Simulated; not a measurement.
**Simulated STM of Cu(100)-c(2x2)-Au surface alloy**

Wanted: filled- and empty-state images of Cu(100)-c(2x2)-Au surface alloy.

Calculated with an electronic-structure code; plane-wave DFT, LDA, built-in PAW, in the first sound run; inputs show where later runs differ.

**1. Starting point**

The cell holds 8 atoms: 7 Cu and 1 Au. Cell: a = 3.610 Å, b = 3.610 Å, c = 22.779 Å, α = 90.0°, β = 90.0°, γ = 90.0°. Vacuum lies along c.

**2. Relaxation**

The structure is relaxed first, because levels and dipoles at a surface follow the positions of the outer atoms.

File input.yaml:

```yaml
crystal:
  lattice:
    - [3.61, 0.0, 0.0]
    - [0.0, 3.61, 0.0]
    - [0.0, 0.0, 22.779]
  atoms:
    - { symbol: Cu, position: [0.0, 0.5, 0.373150709] }
    - { symbol: Cu, position: [0.5, 0.0, 0.373150709] }
    - { symbol: Cu, position: [0.0, 0.0, 0.4523903595] }
    - { symbol: Cu, position: [0.5, 0.5, 0.4523903595] }
    - { symbol: Cu, position: [0.0, 0.5, 0.5316300101] }
    - { symbol: Cu, position: [0.5, 0.0, 0.5316300101] }
    - { symbol: Cu, position: [0.0, 0.0, 0.6108696607] }
    - { symbol: Au, position: [0.5, 0.5, 0.626849291] }
kpoints:
  mp_grid: { grid: [8, 8, 1] }
hamiltonian:
  xc: lda
scf:
  occupations: { method: fermi_dirac, width: 0.1 }
  convergence: { dr2_threshold: 1.0e-08 }
efield:
  axis: 3
  dipole_correction: true
  ramp_position: 0.97
  ramp_width: 0.06
relax:
  f_tol: 0.015
  max_steps: 90
  constraints: [{ sites: [0, 1, 2, 3] }]
output:
  write_potential: true
  write_density: true
  volumetric_format: npy
```

Run with:

```bash
$ dft run input.yaml --threads 4 --pin off --max-ram 6144MiB --backend cpu --events-out ev --progress --plain --runs-dir out
```

Numbers of over 12 decimals in the logs are rounded to 6 here.

The program printed:

```text
Engine: dft, aarch64-unknown-linux-gnu
Pseudopotentials: kind: paw
Pseudopotential: Cu, paw, valence charge 19, recommended cutoff 420 eV (normal), Cu.paw
Pseudopotential: Au, paw, valence charge 19, recommended cutoff 420 eV (normal), Au.paw
Functional definition: SPW92
  exchange = slater_x
  correlation = pw_c
Crystal: 8 atoms, lattice volume = 296.858 Å³
Basis set: ecut = 420 eV, 5781 PW (Γ)
Bands: 92, of which v1, the nominal top of the filled ones, is band 76 counted from 1 (75 counted from 0)
Symmetry: 8 space group operations
Space group: P4mm (ITA 99), of the structure as read, at distance tolerance 6.7e-5 Å
k-points: 15 of 64
Non-local potential: Cu, projectors of the file, l = 0: 3, l = 1: 2, l = 2: 3, l = 3: 1
Non-local potential: Au, projectors of the file, l = 0: 3, l = 1: 2, l = 2: 2, l = 3: 1
PAW form: soft (Blöchl's): semilocal exchange-correlation on the pseudo side does not see the compensation charge
PAW frozen core: Cu, regenerated for the run's functional, and the local potential with it (the file was generated under x = pbe(κ = 0.804, μ = 0.219515), c = pbe(β = 0.066725))
PAW frozen core: Au, regenerated for the run's functional, and the local potential with it (the file was generated under x = pbe(κ = 0.804, μ = 0.219515), c = pbe(β = 0.066725))
PAW one-centre angular grid: Cu, 590 points (default); XC on 64 Gauss nodes
PAW one-centre angular grid: Au, 590 points (default); XC on 64 Gauss nodes
Initial density: superposition of atomic densities (neutral atoms: chi_scale 0, normalization atom), corrected by the library's trained network
Initial wavefunctions: pseudopotential atomic-orbital guess
Functional: x = slater, c = lda
SCF iter   1: F=—  HF=-58751.929224 eV  |F-HF|=—  |Δ(HF+E_count)|=         —  Δρ=1.26e-2  dr2=2.84e-1  ethr=1.77e-3  p=-0.022 e·Å  D=-1.37e-2 V/Å  ΔV_dip=0.31 eV  dr2_dipole=6.84e-3  V_vac-E_F(+/−)=5.11/4.80 eV  ⟨swp⟩=8.3  Hψ=5905  notcnv=0  defer=34
efield: sawtooth ramp at fractional position 0.9700 (set: `efield.ramp_position`, or a place that a band, a saddle search or an elastic batch's reference lends), width 0.0600; the density the first Hamiltonian is built on has a dipole p = -0.022 e·Å; the dipole correction subtracts the counter field D = -1.37e-2 V/Å, which shifts the + side's vacuum level by +0.31 eV against the − side's; the planar-averaged density in the ramp window peaks in size at 3.8e-5 e/Å³
preconditioner: auto → LDOS  [metal: Δε(μ)=0.064 eV  Ē_g=8.298 eV  σ=0.100 eV  W_gap=0.16  n_scr=68 (ndim 8)  ℏωp=20.2 eV  f_vac=0.615  D(μ)=2.95/eV (n_scr^D=8)  β→1.0]
SCF iter   2: F=—  HF=-58752.348943 eV  |F-HF|=—  |Δ(HF+E_count)|=   4.20e-1  Δρ=3.30e-2  dr2=1.76e0  ethr=1.87e-4  p=-0.028 e·Å  D=-1.69e-2 V/Å  ΔV_dip=0.39 eV  dr2_dipole=5.59e-6  V_vac-E_F(+/−)=5.47/5.08 eV  ⟨swp⟩=3.1  Hψ=3490  notcnv=0  defer=84  recentre
SCF iter   3: F=—  HF=-58751.886613 eV  |F-HF|=—  |Δ(HF+E_count)|=   4.62e-1  Δρ=3.59e-3  dr2=2.20e-2  ethr=1.87e-4  p=-0.029 e·Å  D=-1.77e-2 V/Å  ΔV_dip=0.40 eV  dr2_dipole=4.70e-4  V_vac-E_F(+/−)=5.29/4.88 eV  ⟨swp⟩=2.7  Hψ=2963  notcnv=0  defer=80
SCF iter   4: F=—  HF=-58751.882306 eV  |F-HF|=—  |Δ(HF+E_count)|=   4.31e-3  Δρ=6.92e-4  dr2=1.70e-3  ethr=1.45e-5  p=-0.030 e·Å  D=-1.84e-2 V/Å  ΔV_dip=0.42 eV  dr2_dipole=8.69e-5  V_vac-E_F(+/−)=5.32/4.90 eV  ⟨swp⟩=2.6  Hψ=2191  notcnv=0  defer=80
SCF iter   5: F=—  HF=-58751.882180 eV  |F-HF|=—  |Δ(HF+E_count)|=   1.25e-4  Δρ=4.07e-4  dr2=5.21e-4  ethr=1.12e-6  p=-0.031 e·Å  D=-1.91e-2 V/Å  ΔV_dip=0.43 eV  dr2_dipole=3.44e-5  V_vac-E_F(+/−)=5.34/4.91 eV  ⟨swp⟩=2.1  Hψ=2383  notcnv=0  defer=80
SCF iter   6: F=—  HF=-58751.882151 eV  |F-HF|=—  |Δ(HF+E_count)|=   2.93e-5  Δρ=1.34e-4  dr2=5.69e-5  ethr=3.43e-7  p=-0.031 e·Å  D=-1.92e-2 V/Å  ΔV_dip=0.44 eV  dr2_dipole=2.48e-6  V_vac-E_F(+/−)=5.35/4.91 eV  ⟨swp⟩=2.0  Hψ=2016  notcnv=0  defer=80
SCF iter   7: F=—  HF=-58751.882180 eV  |F-HF|=—  |Δ(HF+E_count)|=   2.93e-5  Δρ=9.68e-5  dr2=1.93e-5  ethr=3.74e-8  p=-0.031 e·Å  D=-1.92e-2 V/Å  ΔV_dip=0.44 eV  dr2_dipole=7.24e-7  V_vac-E_F(+/−)=5.35/4.91 eV  ⟨swp⟩=2.4  Hψ=2176  notcnv=0  defer=80
SCF iter   8: F=—  HF=-58751.882172 eV  |F-HF|=—  |Δ(HF+E_count)|=   8.41e-6  Δρ=3.07e-5  dr2=1.93e-6  ethr=1.27e-8  p=-0.031 e·Å  D=-1.91e-2 V/Å  ΔV_dip=0.44 eV  dr2_dipole=1.12e-8  V_vac-E_F(+/−)=5.35/4.91 eV  ⟨swp⟩=2.1  Hψ=1936  notcnv=0  defer=80
SCF iter   9: F=—  HF=-58751.881781 eV  |F-HF|=—  |Δ(HF+E_count)|=   3.91e-4  Δρ=9.12e-6  dr2=2.03e-7  ethr=1.27e-9  p=-0.031 e·Å  D=-1.91e-2 V/Å  ΔV_dip=0.44 eV  dr2_dipole=1.21e-10  V_vac-E_F(+/−)=5.35/4.91 eV  ⟨swp⟩=2.7  Hψ=2455  notcnv=0  defer=81
SCF iter  10: F=—  HF=-58751.881782 eV  |F-HF|=—  |Δ(HF+E_count)|=   9.71e-7  Δρ=5.24e-6  dr2=5.97e-8  ethr=1.34e-10  p=-0.031 e·Å  D=-1.91e-2 V/Å  ΔV_dip=0.44 eV  dr2_dipole=2.13e-9  V_vac-E_F(+/−)=5.35/4.91 eV  ⟨swp⟩=2.0  Hψ=1901  notcnv=0  defer=81
SCF iter  11: F=—  HF=-58751.881782 eV  |F-HF|=—  |Δ(HF+E_count)|=   2.50e-7  Δρ=1.83e-6  dr2=1.44e-8  ethr=3.93e-11  p=-0.031 e·Å  D=-1.91e-2 V/Å  ΔV_dip=0.44 eV  dr2_dipole=2.21e-9  V_vac-E_F(+/−)=5.35/4.92 eV  ⟨swp⟩=2.1  Hψ=1900  notcnv=0  defer=81
SCF iter  12: F=-58751.881782 eV  HF=-58751.881782 eV  |F-HF|=2.34e-9  |Δ(HF+E_count)|=   2.22e-8  Δρ=1.21e-6  dr2=5.32e-9  ethr=6.58e-12  p=-0.031 e·Å  D=-1.91e-2 V/Å  ΔV_dip=0.44 eV  dr2_dipole=1.06e-9  V_vac-E_F(+/−)=5.35/4.92 eV  ⟨swp⟩=9.0  Hψ=8724  notcnv=0
SCF 1 converged in 12 iterations: F = -58751.881782 eV  dr2 = 5.32e-9
  greatest PAW one-centre occupation: 1.002 electrons in one spin orbital (limit 2), on the Au atom at site 7 (counted from 0), in its partial waves of l = 0
relax step   1: F+E_penalty+E_count = -58751.88178202 eV  Δ(F+E_penalty+E_count) = +0.000e0 eV  max|allowed force component| = 1.123e0 eV/Å  Δτ_max = 0.0000 Å  (12 SCF iters, accepted)
Initial density: handed on by an earlier stage of this run
Initial wavefunctions: those handed on with the density
iter 1 solved again at ethr=9.37e-5 eV; its pass at ethr=3.10e-3 eV (dr2=1.42e-1 eV) is discarded
SCF iter   1: F=—  HF=-58752.100977 eV  |F-HF|=—  |Δ(HF+E_count)|=         —  Δρ=6.94e-3  dr2=1.35e-1  ethr=9.37e-5  p=-0.031 e·Å  D=-1.91e-2 V/Å  ΔV_dip=0.44 eV  dr2_dipole=5.19e-3  V_vac-E_F(+/−)=5.34/4.90 eV  ⟨swp⟩=2.0  Hψ=5394  notcnv=0  defer=74
[...]
SCF 3 converged in 11 iterations: F = -58752.119956 eV  dr2 = 8.96e-9
relax step   3: F+E_penalty+E_count = -58752.11995588 eV  Δ(F+E_penalty+E_count) = -5.885e-2 eV  max|allowed force component| = 2.708e-1 eV/Å  Δτ_max = 0.1949 Å  (11 SCF iters, accepted)
SCF iter   1: F=—  HF=-58752.135956 eV  |F-HF|=—  |Δ(HF+E_count)|=         —  Δρ=2.80e-3  dr2=1.14e-2  ethr=7.17e-5  p=-0.023 e·Å  D=-1.40e-2 V/Å  ΔV_dip=0.32 eV  dr2_dipole=2.08e-6  V_vac-E_F(+/−)=5.25/4.93 eV  ⟨swp⟩=4.7  Hψ=3436  notcnv=0  defer=90
efield: sawtooth ramp at fractional position 0.9700 (set: `efield.ramp_position`, or a place that a band, a saddle search or an elastic batch's reference lends), width 0.0600; the density the first Hamiltonian is built on has a dipole p = -0.023 e·Å; the dipole correction subtracts the counter field D = -1.40e-2 V/Å, which shifts the + side's vacuum level by +0.32 eV against the − side's; the planar-averaged density in the ramp window peaks in size at 1.1e-5 e/Å³
preconditioner: auto → LDOS  [metal: Δε(μ)=0.129 eV  Ē_g=8.697 eV  σ=0.100 eV  W_gap=0.29  n_scr=68 (ndim 8)  ℏωp=20.2 eV  f_vac=0.628  D(μ)=2.87/eV (n_scr^D=8)  β→1.0]
SCF iter   2: F=—  HF=-58752.132252 eV  |F-HF|=—  |Δ(HF+E_count)|=   3.70e-3  Δρ=2.14e-3  dr2=9.46e-3  ethr=7.52e-6  p=-0.025 e·Å  D=-1.52e-2 V/Å  ΔV_dip=0.35 eV  dr2_dipole=2.60e-4  V_vac-E_F(+/−)=5.28/4.93 eV  ⟨swp⟩=2.3  Hψ=2809  notcnv=0  defer=90
SCF iter   3: F=—  HF=-58752.131969 eV  |F-HF|=—  |Δ(HF+E_count)|=   2.83e-4  Δρ=2.13e-3  dr2=8.19e-3  ethr=6.22e-6  p=-0.024 e·Å  D=-1.43e-2 V/Å  ΔV_dip=0.33 eV  dr2_dipole=1.28e-4  V_vac-E_F(+/−)=5.25/4.93 eV  ⟨swp⟩=2.0  Hψ=2472  notcnv=0  defer=90
SCF iter   4: F=—  HF=-58752.130561 eV  |F-HF|=—  |Δ(HF+E_count)|=   1.41e-3  Δρ=7.82e-4  dr2=1.11e-3  ethr=5.39e-6  p=-0.024 e·Å  D=-1.44e-2 V/Å  ΔV_dip=0.33 eV  dr2_dipole=1.00e-5  V_vac-E_F(+/−)=5.26/4.93 eV  ⟨swp⟩=2.0  Hψ=1833  notcnv=0  defer=90
SCF iter   5: F=—  HF=-58752.130358 eV  |F-HF|=—  |Δ(HF+E_count)|=   2.03e-4  Δρ=3.37e-4  dr2=1.88e-4  ethr=7.27e-7  p=-0.024 e·Å  D=-1.45e-2 V/Å  ΔV_dip=0.33 eV  dr2_dipole=4.17e-7  V_vac-E_F(+/−)=5.26/4.93 eV  ⟨swp⟩=2.0  Hψ=2017  notcnv=0  defer=90
SCF iter   6: F=—  HF=-58752.130287 eV  |F-HF|=—  |Δ(HF+E_count)|=   7.15e-5  Δρ=7.76e-5  dr2=1.05e-5  ethr=1.24e-7  p=-0.024 e·Å  D=-1.45e-2 V/Å  ΔV_dip=0.33 eV  dr2_dipole=5.83e-8  V_vac-E_F(+/−)=5.26/4.93 eV  ⟨swp⟩=2.0  Hψ=2039  notcnv=0  defer=90
SCF iter   7: F=—  HF=-58752.129914 eV  |F-HF|=—  |Δ(HF+E_count)|=   3.73e-4  Δρ=1.84e-5  dr2=8.41e-7  ethr=6.92e-9  p=-0.024 e·Å  D=-1.46e-2 V/Å  ΔV_dip=0.33 eV  dr2_dipole=8.56e-8  V_vac-E_F(+/−)=5.26/4.93 eV  ⟨swp⟩=2.6  Hψ=2530  notcnv=0  defer=90
SCF iter   8: F=—  HF=-58752.129915 eV  |F-HF|=—  |Δ(HF+E_count)|=   8.88e-7  Δρ=1.29e-5  dr2=4.03e-7  ethr=5.53e-10  p=-0.024 e·Å  D=-1.46e-2 V/Å  ΔV_dip=0.33 eV  dr2_dipole=2.94e-8  V_vac-E_F(+/−)=5.26/4.93 eV  ⟨swp⟩=2.2  Hψ=2084  notcnv=0  defer=90
SCF iter   9: F=—  HF=-58752.129915 eV  |F-HF|=—  |Δ(HF+E_count)|=   1.74e-7  Δρ=3.14e-6  dr2=4.95e-8  ethr=2.65e-10  p=-0.024 e·Å  D=-1.46e-2 V/Å  ΔV_dip=0.33 eV  dr2_dipole=7.70e-9  V_vac-E_F(+/−)=5.26/4.93 eV  ⟨swp⟩=2.0  Hψ=1819  notcnv=0  defer=90
SCF iter  10: F=—  HF=-58752.129915 eV  |F-HF|=—  |Δ(HF+E_count)|=   2.95e-8  Δρ=2.30e-6  dr2=1.25e-8  ethr=3.26e-11  p=-0.024 e·Å  D=-1.46e-2 V/Å  ΔV_dip=0.33 eV  dr2_dipole=1.07e-9  V_vac-E_F(+/−)=5.26/4.93 eV  ⟨swp⟩=2.0  Hψ=1936  notcnv=0  defer=90
SCF iter  11: F=-58752.129915 eV  HF=-58752.129915 eV  |F-HF|=9.35e-9  |Δ(HF+E_count)|=   7.37e-9  Δρ=5.95e-7  dr2=7.70e-10  ethr=6.58e-12  p=-0.024 e·Å  D=-1.46e-2 V/Å  ΔV_dip=0.33 eV  dr2_dipole=2.88e-11  V_vac-E_F(+/−)=5.26/4.93 eV  ⟨swp⟩=9.3  Hψ=9020  notcnv=0
SCF 4 converged in 11 iterations: F = -58752.129915 eV  dr2 = 7.70e-10
relax step   4: F+E_penalty+E_count = -58752.12991545 eV  Δ(F+E_penalty+E_count) = -9.960e-3 eV  max|allowed force component| = 1.451e-2 eV/Å  Δτ_max = 0.0332 Å  (11 SCF iters, accepted)
NSCF: frozen V_eff on 15 k-points
the search or the solves at the SCF's close may have found levels that the self-consistency loop had missed (the run counts none). By its estimate they hold under 1e-12 electrons; where the run keeps them, the occupations were computed again with them
the band table was solved once a step of the walk had ended and its energy, with any forces and stress, was formed, with the checks that follow a solve (7230 applications of the Hamiltonian). They found nothing against the state; the energy, forces and stress were not computed again (output.eigenvalues in the input reference)
WARN: The output density's exchange-correlation potential varies sharply where the density is thin. Do not read a vacuum level from v_tot or v_xc, or from such a field of the output density. On a cell that repeats whose density bears no net charge and no dipole along the vacuum's axis use v_es (v_loc + v_h of the components); under efield.dipole_correction with no amplitude use v_es + v_field, which holds any externa [...]
SCF converged after 11 iterations
Free energy (F): -58752.129915 eV
Harris-Foulkes:  -58752.129915 eV  (|F-HF|=9.35e-9)
Internal energy: -58752.036730 eV  (E = F + TS)
E sigma→0 (E₀):  -58752.083323 eV
Entropy (-TS):   -0.093185 eV (-11.648 meV/atom)
Fermi energy:    2.361232 eV
Dipole field:    D = -0.014597 V/Å  (p = -0.023948 e·Å, saw-weighted, corrected)
Work function:   Φ+ = 5.2615 eV   Φ− = 4.9290 eV
Levels:          The Fermi level and band energies are counted from a zero that moves with the ramp; work functions are not
--- Per-component energies (eV) ---
  E_band       = -4945.942541
  E_kinetic    = 2710.462944
  E_local      = -325006.099517  (includes V_loc(G=0)·N_el)
  E_nonlocal   = 2851.187303
  E_hartree    = 159564.544438
  E_xc         = -847.450503
  E_vxc        = -1080.030019  (∫ρ·V_xc dr)
  E_paw        = -20586.068421  (= ΣΔE_a)
  E_vpaw       = -3550.044538  (= ΣTr[D̂ρ^β])
  E_aug_tail   = 0.002724  (compensation charges beyond the density's cutoff)
  E_efield     = 0.000175  (sawtooth field / dipole correction)
  E_vefield    = -0.514080  (∫n·V_field dr)
  E_ewald      = 122557.713788
  E_core_change = 3.670338  (= ΣΔE_core)
  E_smearing   = -0.093185  (= −TS)
  E_closure    = 0.000000  (closes the sum)
  Σ components = -58752.129915   (vs F -58752.129915, Δ=0.00e0)
--- Forces (eV/Å), atoms counted from 1 ---
  atom   1  Cu     0.00000000     0.00000000     0.67417870
  atom   2  Cu     0.00000000     0.00000000     0.67417870
  atom   3  Cu     0.00000000     0.00000000    -0.62242011
  atom   4  Cu     0.00000000     0.00000000    -0.70006413
  atom   5  Cu    -0.00000000     0.00000000    -0.01450943
  atom   6  Cu     0.00000000     0.00000000    -0.01450943
  atom   7  Cu     0.00000000     0.00000000    -0.00327653
  atom   8  Au     0.00000000     0.00000000     0.00634603
  max |Σ_I F_I| component: 7.62e-5 eV/Å
--- Band table (eV; the first three rows and the last of 15) ---
  k-point 0: bands = [... 72 lower, 0.8947, 1.2712, 1.4809, 1.8233, 3.5798, 4.7323, 4.7323, 7.1356, ... 12 higher]
  k-point 1: bands = [... 72 lower, 0.8701, 1.1352, 1.2462, 2.1986, 3.6550, 3.9968, 5.1721, 5.7896, ... 12 higher]
  k-point 2: bands = [... 72 lower, 0.8644, 0.9529, 1.0766, 1.9568, 3.0166, 3.7389, 4.9617, 5.9124, ... 12 higher]
  k-point 14: bands = [... 72 lower, 1.9915, 1.9915, 2.0673, 2.2397, 2.2609, 2.2609, 2.3052, 2.3084, ... 12 higher]
--- Relaxed structure (4 steps of the walk, 4 accepted, 0 SCFs on fresh bases) ---
  F+E_penalty+E_count = -58752.12991545 eV   max|allowed force component| = 1.451e-2 eV/Å
  atoms:
    - { symbol: Cu, position: [0.0, 0.5, 0.373151] }
    - { symbol: Cu, position: [0.5, 0.0, 0.373151] }
    - { symbol: Cu, position: [0.0, 0.0, 0.4523903595] }
    - { symbol: Cu, position: [0.5, 0.5, 0.4523903595] }
    - { symbol: Cu, position: [0, 0.5, 0.527035] }
    - { symbol: Cu, position: [0.5, 0.0, 0.527035] }
    - { symbol: Cu, position: [0, 0.0, 0.603585] }
    - { symbol: Au, position: [0.5, 0.5, 0.609836] }
```

Elapsed: 42 s, on 4 threads of Arm Neoverse V2, shared host; peak memory 1 GiB; 2.8 min of CPU time.

The steps of the relaxation:

```csv
step,energy less that of the first step (eV),largest force component (eV/Å)
1,0.0000,1.1228
2,-0.1793,0.5850
3,-0.2382,0.2708
4,-0.2481,0.0145
```

The run keeps the 8 symmetry operations that it works with, so distortions that break them were not tested.

The atoms that moved most (Å):

```csv
atom,dx,dy,dz,length
Au8,0.000,0.000,-0.388,0.388
Cu7,0.000,0.000,-0.166,0.166
Cu5,0.000,0.000,-0.105,0.105
Cu6,0.000,0.000,-0.105,0.105
```

This step gave:

```
energy at zero smearing        : -58752.0833 eV
work function, upper face      : 5.262 eV
work function, lower face      : 4.929 eV
dipole along the normal        : -0.02395 e·Å
step between the vacuum levels : 0.3325 eV
```

The relaxation took 4 steps and lowered the energy by 0.25 eV; the largest force on the free atoms ends at 0.015 eV/Å.

The work function of the upper face is 5.26 eV.

(Continued in part 2 of 3.)

[Logs are printed without paths, hosts, clocks, repeated set-up lines and the standing remarks that a program may print on its own settings, such as how far it seeks lower states.]

[Hosts, paths, dates, database ids (printed as entryN), source tags and the programs' standing remarks are cut or masked in the printed files.]
